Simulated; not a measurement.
## What other settings do to the phonons of (SrO)1(LiCl)3 [001] superlattice, started as rocksalt type

Aim: a phonon run on (SrO)1(LiCl)3 [001] superlattice, started as rocksalt type at the usual settings, then tests of other inputs against it.

Calculated with an electronic-structure code; DFT PBEsol, scalar-relativistic, plane waves, PAW.

Most raw output is cut from this account.

The structure was built from a prototype and need not be the compound's stable phase.

## Step 1: The starting structure

The structure is tetragonal, space group P4/mmm (No. 123). The conventional cell has a = 3.543 Å, b = 3.543 Å, c = 10.716 Å, α = 90.00°, β = 90.00°, γ = 90.00°. Nearest to Cl lie 5 Li at 2.55 to 2.56 Å and 1 Sr at 2.80 Å. Nearest to Cl lie 6 Li at 2.51 to 3.01 Å. Nearest to Li lie 1 O at 2.35 Å and 5 Cl at 2.55 to 3.01 Å. Li has 6 Cl at 2.51 to 2.56 Å nearest. Nearest to O lie 2 Li at 2.35 Å and 4 Sr at 2.51 Å. Sr has 4 O at 2.51 Å and 2 Cl at 2.80 Å nearest. Farther neighbours and most contacts between anions are not listed.

Structure file:

```cif
data_structure
_symmetry_space_group_name_H-M 'P4/mmm'
_symmetry_Int_Tables_number 123
_cell_length_a 3.5432
_cell_length_b 3.5432
_cell_length_c 10.7163
_cell_angle_alpha 90.000
_cell_angle_beta 90.000
_cell_angle_gamma 90.000
_cell_volume 134.53
loop_
_atom_site_label
_atom_site_type_symbol
_atom_site_symmetry_multiplicity
_atom_site_Wyckoff_symbol
_atom_site_fract_x
_atom_site_fract_y
_atom_site_fract_z
_atom_site_occupancy
Cl1 Cl 2 g 0.00000 0.00000 0.26106 1
Cl2 Cl 1 d 0.50000 0.50000 0.50000 1
Li1 Li 2 h 0.50000 0.50000 0.21930 1
Li2 Li 1 b 0.00000 0.00000 0.50000 1
O1 O 1 c 0.50000 0.50000 0.00000 1
Sr1 Sr 1 a 0.00000 0.00000 0.00000 1
```

## Step 2: Linear response at the zone centre

The cell comes from relaxations at this level that are not shown. The zone centre is the only wavevector solved here; it holds the modes that light can see, as far as symmetry allows. The response to a homogeneous field gives the Born charges and the dielectric tensor, and its change with displacement the Raman tensors.

Contents of input.yaml:

```yaml
crystal:
  lattice:
    - [2.5053982963, 2.5053982963, 0.0]
    - [-2.5053982963, 2.5053982963, 0.0]
    - [0.0, 0.0, 10.7162959722]
  atoms:
    - { symbol: Cl, position: [0.0, 0.0, 0.2610559692] }
    - { symbol: Cl, position: [0.5, 0.5, 0.5] }
    - { symbol: Cl, position: [0.0, 0.0, 0.7389440308] }
    - { symbol: Li, position: [0.5, 0.5, 0.2192996068] }
    - { symbol: Li, position: [0.0, 0.0, 0.5] }
    - { symbol: Li, position: [0.5, 0.5, 0.7807003932] }
    - { symbol: O, position: [0.5, 0.5, 0.0] }
    - { symbol: Sr, position: [0.0, 0.0, 0.0] }
kpoints:
  mp_grid: { grid: [8, 8, 2] }
hamiltonian:
  xc: pbesol
scf:
  occupations: { method: fixed }
output:
  eigenvalues: true
phonons:
  method: dfpt
  dielectric: true
  rigid_motions: translations
  raman: true
```

Run with:

```sh
> dft run input.yaml --threads 8 --pin off --max-ram 14336MiB --backend cpu --events-out ev --progress --plain --runs-dir out
```

Run time: 2.6 min. Hardware: 8 threads of Arm Neoverse V1, shared host; peak memory 2.8 GiB; 16 min of CPU time.

A gap read on the k-mesh alone can miss the band edges.

This step gave:

| Quantity | Value |
| --- | --- |
| gap on the k-mesh | 4.171 eV |
| volume per atom | 16.82 Å³ |
| sum-rule residual before enforcement | 0.001690 eV/Å² |
| miss of the charge sum rule | 0.006592 e |
| estimated error of the dielectric tensor | 0.009558 |
| estimated error of the Born charges | 0.01206 e |
| point group | 4/mmm |
| highest optical mode at the zone centre (no LO-TO term) | 312.2 cm⁻¹ |
| lowest optical zone-centre mode | -184.5 cm⁻¹ |
| mean high-frequency dielectric constant | 3.260 |
| largest Born charge (third of the trace) | 2.348 e |
| top of the zone-centre spectrum with the field | 455.6 cm⁻¹ |

Without the LO-TO term. Patterns of degenerate modes are one choice out of their space. The modes at Γ (shares of kinetic energy by element, %) (negative means imaginary):

| mode | frequency (cm⁻¹) | symmetry | Cl % | Li % | O % | Sr % |
| --- | --- | --- | --- | --- | --- | --- |
| 1 | -184.5 | A2u | 7 | 69 | 24 | 0 |
| 2 | 0.0 | acoustic | 46 | 9 | 7 | 38 |
| 3 | 0.0 | acoustic | 46 | 9 | 7 | 38 |
| 4 | 0.0 | acoustic | 46 | 9 | 7 | 38 |
| 5 | 68.1 | Eu | 46 | 8 | 3 | 42 |
| 6 | 68.1 | Eu | 46 | 8 | 3 | 42 |
| 7 | 89.2 | Eg | 96 | 4 | 0 | 0 |
| 8 | 89.2 | Eg | 96 | 4 | 0 | 0 |
| 9 | 107.6 | Eu | 83 | 10 | 0 | 8 |
| 10 | 107.6 | Eu | 83 | 10 | 0 | 8 |
| 11 | 108.8 | A2u | 67 | 5 | 9 | 19 |
| 12 | 125.9 | A1g | 35 | 65 | 0 | 0 |
| 13 | 221.6 | Eu | 19 | 81 | 0 | 0 |
| 14 | 221.6 | Eu | 19 | 81 | 0 | 0 |
| 15 | 233.6 | Eu | 6 | 58 | 27 | 10 |
| 16 | 233.6 | Eu | 6 | 58 | 27 | 10 |
| 17 | 244.8 | A2u | 46 | 25 | 2 | 27 |
| 18 | 251.1 | Eg | 4 | 96 | 0 | 0 |
| 19 | 251.1 | Eg | 4 | 96 | 0 | 0 |
| 20 | 251.7 | A2u | 31 | 47 | 22 | 0 |
| 21 | 273.3 | A1g | 65 | 35 | 0 | 0 |
| 22 | 285.7 | Eu | 0 | 35 | 63 | 2 |
| 23 | 285.7 | Eu | 0 | 35 | 63 | 2 |
| 24 | 312.2 | A2u | 3 | 45 | 37 | 15 |

Displacements in mode 1 (-184.5 cm⁻¹), the largest set to 1:
```
Cl1  0.00  0.00  0.01
Cl2  0.00  0.00 -0.20
Cl3  0.00  0.00  0.01
Li4  0.00  0.00  1.00
Li5  0.00  0.00  0.28
Li6  0.00  0.00  1.00
O7   0.00  0.00 -0.56
Sr8  0.00  0.00 -0.01
```

Displacements in mode 10 (107.6 cm⁻¹), the largest set to 1:
```
Cl1 -0.78 -0.44  0.00
Cl2  0.82  0.46  0.00
Cl3 -0.78 -0.44  0.00
Li4 -0.29 -0.16  0.00
Li5  1.00  0.56  0.00
Li6 -0.29 -0.16  0.00
O7   0.02  0.01  0.00
Sr8  0.27  0.15  0.00
```

Before it was imposed, the acoustic sum rule was missed by 0.0017 eV/Å² and the charge sum rule by 0.0066 e. Small misses are needed for a sound result but don't prove that mesh and cutoff are converged. The lowest optical mode is imaginary, 184.5i cm⁻¹, so the energy falls along it.

## Step 3: Test: one atom moved

The change under test: one atom moved. Away from rest the second derivatives are not those of a minimum. Against the base run the input also has no field response, no Raman tensors and a cap on SCF iterations.

Edit input.yaml of step 2 so:

```diff
@@ -6,3 +6,3 @@
   atoms:
-    - { symbol: Cl, position: [0.0, 0.0, 0.2610559692] }
+    - { symbol: Cl, position: [0.0159655253, -0.0159655253, 0.2610559692] }
     - { symbol: Cl, position: [0.5, 0.5, 0.5] }
@@ -20,2 +20,3 @@
   occupations: { method: fixed }
+  max_iter: 100
 output:
@@ -24,4 +25 @@
   method: dfpt
-  dielectric: true
-  rigid_motions: translations
-  raman: true
```

Elapsed: 60 s, on 8 threads; peak memory 1 GiB; 6.9 min of CPU time.

The run finished. A setting was moved off its sound value on purpose, so it serves as a test and not as the result.

The fault put into the input: an atom off its rest position.

## Step 4: Test: a typed displacement of 0.002 Å

The change under test: a typed displacement of 0.002 Å. A short step drowns in force noise and a long one picks up anharmonic terms. Against the base run the input also has finite displacements, to which this key belongs, in place of linear response, in the unit cell, no field response and no Raman tensors.

Edit input.yaml of step 3 so:

```diff
@@ -6,3 +6,3 @@
   atoms:
-    - { symbol: Cl, position: [0.0159655253, -0.0159655253, 0.2610559692] }
+    - { symbol: Cl, position: [0.0, 0.0, 0.2610559692] }
     - { symbol: Cl, position: [0.5, 0.5, 0.5] }
@@ -20,3 +20,2 @@
   occupations: { method: fixed }
-  max_iter: 100
 output:
@@ -24,2 +23,4 @@
 phonons:
-  method: dfpt
+  method: fd
+  supercell: [1, 1, 1]
+  amplitude: 0.002
```

Wall time 18 s (8 threads); peak memory 0.61 GiB.

Numbers from this step:

```
sum-rule residual before enforcement : 0.001307 eV/Å²
```

Without the LO-TO term. Patterns of degenerate modes are one choice out of their space. Modes at Γ, with each element's share of the kinetic energy (negative means imaginary):

| mode | frequency (cm⁻¹) | symmetry | Cl % | Li % | O % | Sr % |
| --- | --- | --- | --- | --- | --- | --- |
| 1 | -184.5 | A2u | 7 | 69 | 24 | 0 |
| 2 | 0.0 | acoustic | 46 | 9 | 7 | 38 |
| 3 | 0.0 | acoustic | 46 | 9 | 7 | 38 |
| 4 | 0.0 | acoustic | 46 | 9 | 7 | 38 |
| 5 | 68.1 | Eu | 46 | 8 | 3 | 42 |
| 6 | 68.1 | Eu | 46 | 8 | 3 | 42 |
| 7 | 89.2 | Eg | 96 | 4 | 0 | 0 |
| 8 | 89.2 | Eg | 96 | 4 | 0 | 0 |
| 9 | 107.6 | Eu | 83 | 10 | 0 | 8 |
| 10 | 107.6 | Eu | 83 | 10 | 0 | 8 |
| 11 | 108.7 | A2u | 67 | 5 | 9 | 19 |
| 12 | 125.9 | A1g | 35 | 65 | 0 | 0 |
| 13 | 221.6 | Eu | 19 | 81 | 0 | 0 |
| 14 | 221.6 | Eu | 19 | 81 | 0 | 0 |
| 15 | 233.6 | Eu | 6 | 58 | 27 | 10 |
| 16 | 233.6 | Eu | 6 | 58 | 27 | 10 |
| 17 | 244.8 | A2u | 46 | 25 | 2 | 27 |
| 18 | 251.1 | Eg | 4 | 96 | 0 | 0 |
| 19 | 251.1 | Eg | 4 | 96 | 0 | 0 |
| 20 | 251.7 | A2u | 31 | 47 | 22 | 0 |
| 21 | 273.3 | A1g | 65 | 35 | 0 | 0 |
| 22 | 285.7 | Eu | 0 | 35 | 63 | 2 |
| 23 | 285.7 | Eu | 0 | 35 | 63 | 2 |
| 24 | 312.2 | A2u | 3 | 45 | 37 | 15 |

With finite displacements and a typed displacement of 0.002 Å in place of linear response, the modes at Γ move by up to 0.1 cm⁻¹.

## Step 5: Summary of results

```yaml
highest_optical_mode_at_the_zone_centre_no_lo_to_term_base: 312 cm⁻¹
lowest_optical_zone_centre_mode_base: -184 cm⁻¹
highest_optical_mode_at_the_zone_centre_no_lo_to_term_a_typed_displacement_of_0p002_a: 312 cm⁻¹
lowest_optical_zone_centre_mode_a_typed_displacement_of_0p002_a: -185 cm⁻¹
```

With one atom moved the lowest optical mode at Γ goes from -184.5 to -184.9 cm⁻¹ and the highest from 312.2 to 312.1 cm⁻¹, and the result is not to be trusted. With finite displacements and a typed displacement of 0.002 Å in place of linear response, the modes at Γ move by up to 0.1 cm⁻¹. The base run itself has imaginary modes: it ran to its end, but the structure is not a minimum. The starting cell was built on a prototype and not taken from a measurement, so the phase need not exist. These are harmonic frequencies at zero temperature: anharmonic shifts, linewidths and thermal expansion are left out.

[Logs are printed without paths, hosts, clocks, repeated set-up lines and the standing remarks that a program may print on its own settings, such as how far it seeks lower states.]

[Hosts, paths, dates, database ids (printed as entryN), source tags and the programs' standing remarks are cut or masked in the printed files.]
